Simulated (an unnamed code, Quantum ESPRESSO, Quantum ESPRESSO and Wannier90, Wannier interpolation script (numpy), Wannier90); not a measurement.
## free-standing triangular Cr monolayer, spacing 2.867 A: anomalous Hall and Nernst conductivities from Wannier functions

Wanted: a Wannier model of free-standing triangular Cr monolayer, spacing 2.867 A with spin–orbit coupling, checked against the run, and its Hall response.

Program: Quantum ESPRESSO and Wannier90. Level of theory: PBEsol, plane waves, spinors with spin–orbit coupling; Wannier interpolation. Results are calculated unless marked as measured.

This is a report of a sequence of runs, with most program output left out.

### Step 1. The structure

The cell holds 1 atom: 1 Cr. Its edges and angles: a = 2.867 Å, b = 2.867 Å, c = 14.000 Å, α = 90.0°, β = 90.0°, γ = 120.0°. model lattice. Vacuum lies along c.

 

### Step 2. Self-consistent run

Anomalous and spin Hall currents need spin–orbit coupling here, so the states are spinors from the start. The run fixes the density and the energy scale for the windows of the Wannier step. With the coupling on, the direction of the moments lowers the symmetry and decides which components may be finite.

Starting order: parallel moments, majority spin along (0.00, 0.00, 1.00).

scf.in

```
&control
  calculation = 'scf', prefix = 'w', outdir = './tmp', pseudo_dir = './pseudo'
/
&system
  ibrav = 0, nat = 1, ntyp = 1
  ecutwfc = 80
  occupations = 'smearing', smearing = 'fd', degauss = 0.003675
  nbnd = 29
  noncolin = .true., lspinorb = .true.
  starting_magnetization(1) = 0.268, angle1(1) = 0.0000, angle2(1) = 0.0000
/
&electrons
  conv_thr = 1e-09, mixing_beta = 0.4, mixing_mode = 'plain', electron_maxstep = 100
/
CELL_PARAMETERS angstrom
 2.86700000 0.00000000 0.00000000
 -1.43350000 2.48289500 0.00000000
 0.00000000 0.00000000 14.00000000
ATOMIC_SPECIES
 Cr 1.0 Cr.upf
ATOMIC_POSITIONS crystal
 Cr 0.00000000 0.00000000 0.50000000
K_POINTS automatic
 8 8 1 0 0 0
```

The run is started by

```bash
> OMP_NUM_THREADS=1 mpirun -n 2 pw.x -nk 2 -in scf.in > scf.out
```

Wall time 31 s (2 MPI ranks of Arm Neoverse V2, shared host); 61 s of CPU time.

This step gave:

```
Fermi energy           : -1.278 eV
magnetization          : 0, 0, 4.52 μB
absolute magnetization : 4.52 μB
```

Spin moment in the sphere by atom:

| atom | x (μB) | y (μB) | z (μB) | size |
| --- | --- | --- | --- | --- |
| Cr1 | 0.00 | 0.00 | 3.85 | 3.85 |

The run ends ferromagnetic, in the typed pattern.

### Step 3. States along a path

A path that lies mostly off the mesh serves as the test of the interpolation.

bands.in

```
&control
  calculation = 'bands', prefix = 'w', outdir = './tmp', pseudo_dir = './pseudo', verbosity = 'low'
/
&system
  ibrav = 0, nat = 1, ntyp = 1
  ecutwfc = 80
  occupations = 'smearing', smearing = 'fd', degauss = 0.003675
  nbnd = 29
  noncolin = .true., lspinorb = .true.
  starting_magnetization(1) = 0.268, angle1(1) = 0.0000, angle2(1) = 0.0000
/
&electrons
  conv_thr = 1e-09, mixing_beta = 0.4, mixing_mode = 'plain', electron_maxstep = 100, diago_full_acc = .true.
/
CELL_PARAMETERS angstrom
 2.86700000 0.00000000 0.00000000
 -1.43350000 2.48289500 0.00000000
 0.00000000 0.00000000 14.00000000
ATOMIC_SPECIES
 Cr 1.0 Cr.upf
ATOMIC_POSITIONS crystal
 Cr 0.00000000 0.00000000 0.50000000
K_POINTS crystal_b
4
 0.00000000 0.00000000 0.00000000 10
 0.49999999 0.00000002 0.00000000 10
 0.33333332 0.33333336 0.00000000 10
 0.00000000 0.00000000 0.00000000 10
```

The run is started by

```bash
> OMP_NUM_THREADS=1 mpirun -n 2 pw.x -nk 2 -in bands.in > bands.out
```

The job ended after 68 s (2 MPI ranks; 2.3 min of CPU time).

### Step 4. Non-self-consistent run

This interface needs every point of a uniform mesh, without symmetry, and many empty states for the outer window.

nscf.in

```
&control
  calculation = 'nscf', prefix = 'w', outdir = './tmp', pseudo_dir = './pseudo', verbosity = 'low'
/
&system
  ibrav = 0, nat = 1, ntyp = 1
  ecutwfc = 80
  occupations = 'smearing', smearing = 'fd', degauss = 0.003675
  nbnd = 89
  noncolin = .true., lspinorb = .true.
  starting_magnetization(1) = 0.268, angle1(1) = 0.0000, angle2(1) = 0.0000
  nosym = .true., noinv = .true.
/
&electrons
  conv_thr = 1e-09, mixing_beta = 0.4, mixing_mode = 'plain', electron_maxstep = 100, diago_full_acc = .true.
/
CELL_PARAMETERS angstrom
 2.86700000 0.00000000 0.00000000
 -1.43350000 2.48289500 0.00000000
 0.00000000 0.00000000 14.00000000
ATOMIC_SPECIES
 Cr 1.0 Cr.upf
ATOMIC_POSITIONS crystal
 Cr 0.00000000 0.00000000 0.50000000
K_POINTS crystal
36
 0.0000000000 0.0000000000 0.0000000000 0.02777778
 0.0000000000 0.1666666667 0.0000000000 0.02777778
 0.0000000000 0.3333333333 0.0000000000 0.02777778
 ... (the rest of the uniform mesh)
```

The run is started by

```bash
> OMP_NUM_THREADS=1 mpirun -n 2 pw.x -nk 2 -in nscf.in > nscf.out
```

Elapsed: 5.6 min, on 2 MPI ranks.

### Step 5. The interface to Wannier90

Overlaps between neighbouring points give spreads and the position operator; the spin matrices serve the spin current.

pw2wan.in

```
&inputpp
  outdir = './tmp', prefix = 'w', seedname = 'w'
  write_mmn = .true., write_amn = .true., write_spn = .true., spn_formatted = .true.
/
```

The run is started by

```bash
> OMP_NUM_THREADS=1 mpirun -n 2 pw2wannier90.x -in pw2wan.in > pw2wannier90.out
```

Wall time 49 s (2 MPI ranks); 98 s of CPU time.

### Step 6. Wannier90

The subspace is chosen for smoothness across the zone with the frozen states kept; with no localisation steps the functions are the projections of the trial orbitals on that subspace.

w.win

```
num_wann = 18
num_bands = 81
exclude_bands = 1-8
dis_win_max = 26.54
dis_froz_max = 1.72
dis_num_iter = 40
dis_conv_tol = 1e-7
dis_mix_ratio = 0.8
num_iter = 0
conv_tol = 1e-6
conv_window = 4
num_print_cycles = 50
guiding_centres = true
spinors = true
spn_formatted = true
write_u_matrices = true
begin projections
f=0.000000,0.000000,0.500000:s;p;d
end projections
begin unit_cell_cart
ang
 2.86700000 0.00000000 0.00000000
 -1.43350000 2.48289500 0.00000000
 0.00000000 0.00000000 14.00000000
end unit_cell_cart
begin atoms_frac
Cr 0.00000000 0.00000000 0.50000000
end atoms_frac
mp_grid = 6 6 1
begin kpoints
 0.0000000000 0.0000000000 0.0000000000
 0.0000000000 0.1666666667 0.0000000000
 0.0000000000 0.3333333333 0.0000000000
 ... (the rest of the uniform mesh)
end kpoints
```

The run is started by

```bash
> OMP_NUM_THREADS=1 mpirun -n 2 wannier90.x w > wannier90.out
```

Wannier90's subspace iteration was stopped at its cap, which is common practice; the check of the interpolation is the first test of the model.

This step gave:

```
gauge-invariant spread : 16.96 Å²
diagonal spread        : 4.68e-4 Å²
off-diagonal spread    : 11.95 Å²
total spread           : 28.91 Å²
```

### Step 7. Check of the interpolation

Before any sum the model is held against the path.

w.win

```
(the same file with)
geninterp = true
```

The run is started by

```bash
> OMP_NUM_THREADS=1 postw90.x w > geninterp.out
```

Wannier model against the run's bands. Electronic bands along the path, in eV, zero at the Fermi level; # counts the bands kept:

| point | #3 | #4 | #5 | #6 | #7 | #8 | #9 | #10 |
| --- | --- | --- | --- | --- | --- | --- | --- | --- |
| Γ | -1.55 | -1.25 | -1.18 | -0.14 | -0.12 | -0.10 | 1.35 | 1.64 |
| halfway | -1.65 | -1.51 | -1.07 | -0.43 | -0.28 | 1.38 | 1.51 | 2.42 |
| M | -0.57 | -0.44 | -0.27 | 0.50 | 0.81 | 1.35 | 2.45 | 3.22 |
| halfway | -0.86 | -0.78 | -0.54 | 0.20 | 1.60 | 1.68 | 2.52 | 3.09 |
| K | -1.40 | -1.37 | -0.50 | 1.01 | 1.02 | 2.19 | 2.22 | 3.40 |
| halfway | -1.59 | -1.27 | -0.97 | -0.42 | -0.01 | 1.21 | 1.51 | 2.54 |
| Γ | -1.55 | -1.25 | -1.18 | -0.14 | -0.12 | -0.10 | 1.35 | 1.64 |

The same for DFT:

| point | #3 | #4 | #5 | #6 | #7 | #8 | #9 | #10 |
| --- | --- | --- | --- | --- | --- | --- | --- | --- |
| Γ | -1.55 | -1.25 | -1.18 | -0.14 | -0.12 | -0.10 | 1.35 | 1.64 |
| M | -0.57 | -0.44 | -0.27 | 0.50 | 0.81 | 1.35 | 2.45 | 3.20 |
| K | -1.40 | -1.37 | -0.50 | 1.01 | 1.02 | 2.19 | 2.22 | 3.37 |
| Γ | -1.55 | -1.25 | -1.18 | -0.14 | -0.12 | -0.10 | 1.35 | 1.64 |

Numbers from this step:

- miss along the path near the Fermi energy, r.m.s.: 0.0183 eV
- miss along the path near the Fermi energy, largest: 0.118 eV

### Step 8. Hall conductivity by postw90

postw90 sums the same curvature point by point at zero temperature, here on a coarse mesh as a check of size and sign.

w.win

```
(the same file with)
berry = true
berry_task = ahc
berry_kmesh = 66 66 1
fermi_energy_min = -2.2779
fermi_energy_max = -0.2779
fermi_energy_step = 0.1
```

The run is started by

```bash
> OMP_NUM_THREADS=1 mpirun -n 2 postw90.x w > ahc.out
```

T = 0 K, mesh [66, 66, 1]. Table of anomalous Hall conductivity, xy by shift of the Fermi energy, zero at the Fermi energy typed for the model:

| shift of the Fermi energy (eV) | anomalous Hall conductivity, xy (e²/h) |
| --- | --- |
| -1.000 | 0.14 |
| -0.900 | 0.072 |
| -0.800 | 0.036 |
| -0.700 | 0.059 |
| -0.600 | -0.134 |
| -0.500 | -0.407 |
| -0.400 | -0.14 |
| -0.300 | -0.142 |
| -0.200 | -0.274 |
| -0.100 | -4.06 |
| 0.000 | -0.185 |
| 0.100 | -0.187 |
| 0.200 | -0.175 |
| 0.300 | -0.3 |
| 0.400 | -0.205 |
| 0.500 | -0.466 |
| 0.600 | -0.198 |
| 0.700 | -0.169 |
| 0.800 | -0.14 |
| 0.900 | -0.109 |
| 1.000 | 0.063 |

The scan is centred on the Fermi energy typed for the model. At zero temperature and on this coarse mesh it is a rough check: at zero shift it gives -0.185 against -0.315 from the script's dense sum, whose Fermi energy is moved by -28 meV.

### Step 9. Berry-phase sums

The Berry curvature peaks sharply where spin–orbit coupling splits states near the Fermi energy, so the sum is repeated on finer meshes, and a temperature smooths the occupation step.

A script takes Wannier90's subspace and gauge as they are, with no iterations of its own, and reads the exact spin matrices. Pairs of states closer than 0.02 eV are damped in the spin and orbital sums (the key broadening serves the optics alone). Meshes are rounded to multiples of the Wannier mesh, and the results are averaged over the point group, which imposes its zeros and equalities. The key l_leaves_out drops the listed p shells from the orbital operator. The cell holds 14.0 Å along the normal, vacuum included. Logs give S/cm of that cell; tables and results give the sheet's conductance, and components with a current or field along the normal have no meaning. The axis is that of the majority spin, which the programs print as a positive magnetization.

berry.in

```
seed = w
model = wannier90
reduce_mesh = true
fermi_energy = -1.27791
temperature = 200
threads = 2
electrons = 6
moments = -0.000 0.000 3.849
meshes = 66 66 1  138 138 1  210 210 1
outer_window = -6.72 26.54
frozen_window = -6.72 1.72
l_leaves_out = 2  # p shells of the metals
broadening = 0.2
plane = -0.5 -0.5 -0.0  1 0 0  0 1 0
plane_points = 61
node_window = 0.2
node_mesh = 14
```

The run is started by

```bash
> python berry.py berry.in
```

Run time: 4.8 s. Hardware: 2 threads; peak memory 0.2 GiB; 7.6 s of CPU time.

Counting electrons on the dense mesh moves the Fermi energy by -28 meV from the typed one; the mesh and smearing of the self-consistent run and the miss of the model all enter. All sums of the script use the moved value.

The model follows the run's bands within 1.5 eV of the Fermi energy to 18 meV r.m.s. and 118 meV at worst, inside the 50 and 400 meV that were set as limits.

On the meshes from coarse to fine the Hall conductance at 200 K reads -0.315, -0.322 and -0.315 e²/h. The last step changes it by about 2 %, so at the Fermi energy the sum has settled for this model.

On the meshes from coarse to fine the spin Hall component z:xy at 200 K reads 0.150, 0.150 and 0.148 (hbar/e) e²/h. The last step changes it by about 1 %, so at the Fermi energy the sum has settled for this model.

T = 200 K, mesh [210, 210, 1]. Table of anomalous Hall conductivity, xy by shift of the Fermi energy, zero at the neutral filling:

| shift of the Fermi energy (eV) | anomalous Hall conductivity, xy (e²/h) |
| --- | --- |
| -1.50 | 0.104 |
| -1.40 | 1.08 |
| -1.35 | 1.29 |
| -1.25 | 0.696 |
| -1.20 | 0.954 |
| -1.10 | 0.454 |
| -1.00 | 0.176 |
| -0.95 | 0.125 |
| -0.85 | 0.066 |
| -0.75 | 0.066 |
| -0.70 | 0.136 |
| -0.60 | -0.1 |
| -0.55 | -0.468 |
| -0.45 | -0.277 |
| -0.35 | -0.117 |
| -0.30 | -0.119 |
| -0.20 | -0.228 |
| -0.10 | -0.892 |
| -0.05 | -0.619 |
| 0.00 | -0.315 |
| 0.05 | -0.223 |
| 0.10 | -0.195 |
| 0.20 | -0.202 |
| 0.30 | -0.284 |
| 0.35 | -0.422 |
| 0.45 | -1.60 |
| 0.55 | -0.471 |
| 0.60 | -0.287 |
| 0.70 | -0.173 |
| 0.75 | -0.168 |
| 0.85 | -0.452 |
| 0.95 | -0.067 |
| 1.00 | 0.126 |
| 1.10 | 0.059 |
| 1.20 | -0.026 |
| 1.25 | -0.027 |
| 1.35 | -0.05 |
| 1.40 | -0.137 |
| 1.50 | -0.239 |

T = 200 K, mesh [210, 210, 1]. Anomalous Nernst conductivity, xy against shift of the Fermi energy, zero at the neutral filling:

shift of the Fermi energy (eV), anomalous Nernst conductivity, xy (nA/K) and a bar from the least value:
```
    -1.50      -0.67 #############
    -1.35       2.37 ##############################
    -1.20      -0.27 ###############
    -1.05       0.49 ###################
    -0.95       0.16 ##################
    -0.80       0.02 #################
    -0.65       0.51 ####################
    -0.50      -1.06 ###########
    -0.35      -0.09 ################
    -0.20       0.49 ###################
    -0.05      -1.48 ########
     0.00      -0.65 #############
     0.05      -0.20 ###############
     0.20       0.07 #################
     0.35       0.96 ######################
     0.50      -2.94 
     0.65      -0.20 ###############
     0.80       0.56 ####################
     0.95      -0.57 #############
     1.05       0.48 ###################
     1.20       0.01 #################
     1.35       0.16 ##################
     1.50       0.11 #################
```

Bands and moments of 0 K. The anomalous Nernst conductivity, xy by T:

| T (K) | anomalous Nernst conductivity, xy (nA/K) |
| --- | --- |
| 50 | -0.078 |
| 100 | -0.224 |
| 150 | -0.423 |
| 200 | -0.648 |
| 300 | -0.98 |
| 400 | -1.08 |
| 500 | -1.03 |

T = 200 K, mesh [210, 210, 1]. Table of spin Hall conductivity, z:xy by shift of the Fermi energy, zero at the neutral filling:

| shift of the Fermi energy (eV) | spin Hall conductivity, z:xy ((hbar/e) e²/h) |
| --- | --- |
| -1.50 | -0.097 |
| -1.40 | -0.372 |
| -1.30 | -0.296 |
| -1.20 | -0.463 |
| -1.10 | -0.223 |
| -1.00 | -0.087 |
| -0.90 | -0.046 |
| -0.80 | -0.026 |
| -0.65 | -0.016 |
| -0.55 | 0.067 |
| -0.45 | -0.027 |
| -0.35 | 0.027 |
| -0.25 | 0.071 |
| -0.15 | 0.197 |
| -0.05 | 0.264 |
| 0.00 | 0.148 |
| 0.05 | 0.107 |
| 0.15 | 0.091 |
| 0.25 | 0.108 |
| 0.35 | 0.198 |
| 0.45 | 0.652 |
| 0.55 | 0.211 |
| 0.65 | 0.078 |
| 0.80 | -0.035 |
| 0.90 | -0.071 |
| 1.00 | 0.057 |
| 1.10 | 0.036 |
| 1.20 | 0.007 |
| 1.30 | 0.008 |
| 1.40 | 0.061 |
| 1.50 | 0.07 |

Sign(Ω) log10(1 + |Ω|/Å²), Ω along z of the filled states over k along [1.0, 0.0, 0.0] and k along [0.0, 1.0, 0.0].

Values, 12 rows by 16 columns, each cell a mean:
```
0.00 0.07 0.03 0.01 0.01 0.01 0.04 0.06 0.00 0.02 0.00 0.00 0.00 0.00 0.01 0.01
0.04 0.30 0.16 0.02 0.01 0.01 0.02 0.21 0.25 0.04 0.00 0.00 0.00 0.00 0.00 0.01
0.01 0.03 0.03 0.01 0.01 0.01 0.01 0.01 0.03 0.02 0.01 0.00 0.00 0.00 0.00 0.00
0.01 0.02 0.00 0.01 0.02 0.03 0.03 0.02 0.01 0.01 0.01 0.02 0.00 0.00 0.00 0.00
0.02 0.02 0.00 0.02 0.03 0.05 0.09 0.11 0.06 0.03 0.01 0.00 0.02 0.02 0.01 0.01
0.03 0.22 0.06 0.01 0.02 0.05 0.22 0.80 0.50 0.09 0.03 0.01 0.02 0.14 0.16 0.01
0.01 0.16 0.14 0.02 0.01 0.03 0.09 0.50 0.80 0.22 0.05 0.02 0.01 0.06 0.22 0.03
0.01 0.01 0.02 0.02 0.00 0.01 0.03 0.06 0.11 0.09 0.05 0.03 0.02 0.00 0.02 0.02
0.00 0.00 0.00 0.00 0.02 0.01 0.01 0.01 0.02 0.03 0.03 0.02 0.01 0.00 0.02 0.01
0.00 0.00 0.00 0.00 0.00 0.01 0.02 0.03 0.01 0.01 0.01 0.01 0.01 0.03 0.03 0.01
0.01 0.00 0.00 0.00 0.00 0.00 0.04 0.25 0.21 0.02 0.01 0.01 0.02 0.16 0.30 0.04
0.01 0.01 0.00 0.00 0.00 0.00 0.02 0.00 0.06 0.04 0.01 0.01 0.01 0.03 0.07 0.00
```
Columns: k along [1.0, 0.0, 0.0] from -0.5 to 0.5; rows upwards: k along [0.0, 1.0, 0.0] from -0.5 to 0.5.

### Step 10. Spin Hall conductivity by postw90

postw90 gives one component by its own formula, as a check of size and sign.

w.win

```
(the same file with)
berry = true
berry_task = shc
shc_method = qiao
berry_kmesh = 66 66 1
shc_alpha = 1
shc_beta = 2
shc_gamma = 3
kubo_adpt_smr = false
kubo_smr_fixed_en_width = 0.02
fermi_energy_min = -2.2779
fermi_energy_max = -0.2779
fermi_energy_step = 0.1
```

The run is started by

```bash
> OMP_NUM_THREADS=1 mpirun -n 2 postw90.x w > shc.out
```

T = 0 K, mesh [66, 66, 1]. The spin Hall conductivity, z:xy by shift of the Fermi energy, zero at the Fermi energy typed for the model:

| shift of the Fermi energy (eV) | spin Hall conductivity, z:xy ((hbar/e) e²/h) |
| --- | --- |
| -1.000 | -0.068 |
| -0.900 | -0.034 |
| -0.800 | -0.018 |
| -0.700 | -0.026 |
| -0.600 | 0.054 |
| -0.500 | -0.09 |
| -0.400 | 0.014 |
| -0.300 | 0.068 |
| -0.200 | 0.137 |
| -0.100 | 1.18 |
| 0.000 | 0.083 |
| 0.100 | 0.085 |
| 0.200 | 0.078 |
| 0.300 | 0.137 |
| 0.400 | 0.089 |
| 0.500 | 0.213 |
| 0.600 | 0.074 |
| 0.700 | 0.049 |
| 0.800 | -0.01 |
| 0.900 | -0.023 |
| 1.000 | 0.052 |

The scan is centred on the Fermi energy typed for the model. At zero temperature and on this coarse mesh it is a rough check: at zero shift it gives 0.083 against 0.148 from the script's dense sum, whose Fermi energy is moved by -28 meV.

### Step 11. Size in conductance quanta

The log gives -87.1 S/cm for a cell 14.00 Å high. A sheet's conductance is that value times the height: -87.1 S/cm × 14.00×10⁻⁸ cm = -1.220×10⁻⁵ S. One quantum is e²/h = 3.874×10⁻⁵ S, so the sheet carries -0.315 e²/h, whatever the vacuum.

### Step 12. What came out

| Property | Result |
| --- | --- |
| state | ferromagnetic |
| anomalous Hall conductivity at 200 K, σ_xy | -0.315 e²/h |
| anomalous Nernst conductivity at 200 K, α_xy | -0.648 nA/K |
| spin Hall conductivity z:xy (spin:current,field) at 200 K | 0.148 (hbar/e) e²/h |
| Wannier functions | 18, miss along the path 18 meV r.m.s. near the Fermi energy |

In words: At 200 K the intrinsic Hall conductivity of the sheet is -0.315 e²/h. The spin Hall conductivity z:xy is 0.148 (hbar/e) e²/h. A shift of the Fermi energy by ±0.1 eV moves the largest component between -0.892 and -0.195 e²/h, so doping, disorder or another functional can change it much. The curvature on the map reaches about 87 Å². In the results only the spin Hall component with the spin along the moments is given; where spin–orbit splittings are small, it also hangs on the damping of close pairs (0.02 eV here). Only the intrinsic part is computed; wherever there are carriers, scattering adds side-jump and skew parts of either sign. The typed magnetic state was kept; it was not shown to be the lowest, and a real sample may order otherwise. The atoms were not relaxed.

[Logs and program files are shortened in this print: banners, set-up blocks, solver, clock and traceback lines can be left out without a mark of their own.]

[Logs are printed without paths, hosts, clocks, repeated set-up lines and the standing remarks that a program may print on its own settings, such as how far it seeks lower states.]

[Hosts, paths, dates, database ids (printed as entryN), source tags and the programs' standing remarks are cut or masked in the printed files.]

[Where a cell is said to come from a database of computed structures, the database is the Materials Project.]

[Lattice constants of own cells that a recipe calls measured were typed without a cited source.]

[This study's Quantum ESPRESSO runs used version 7.5.]
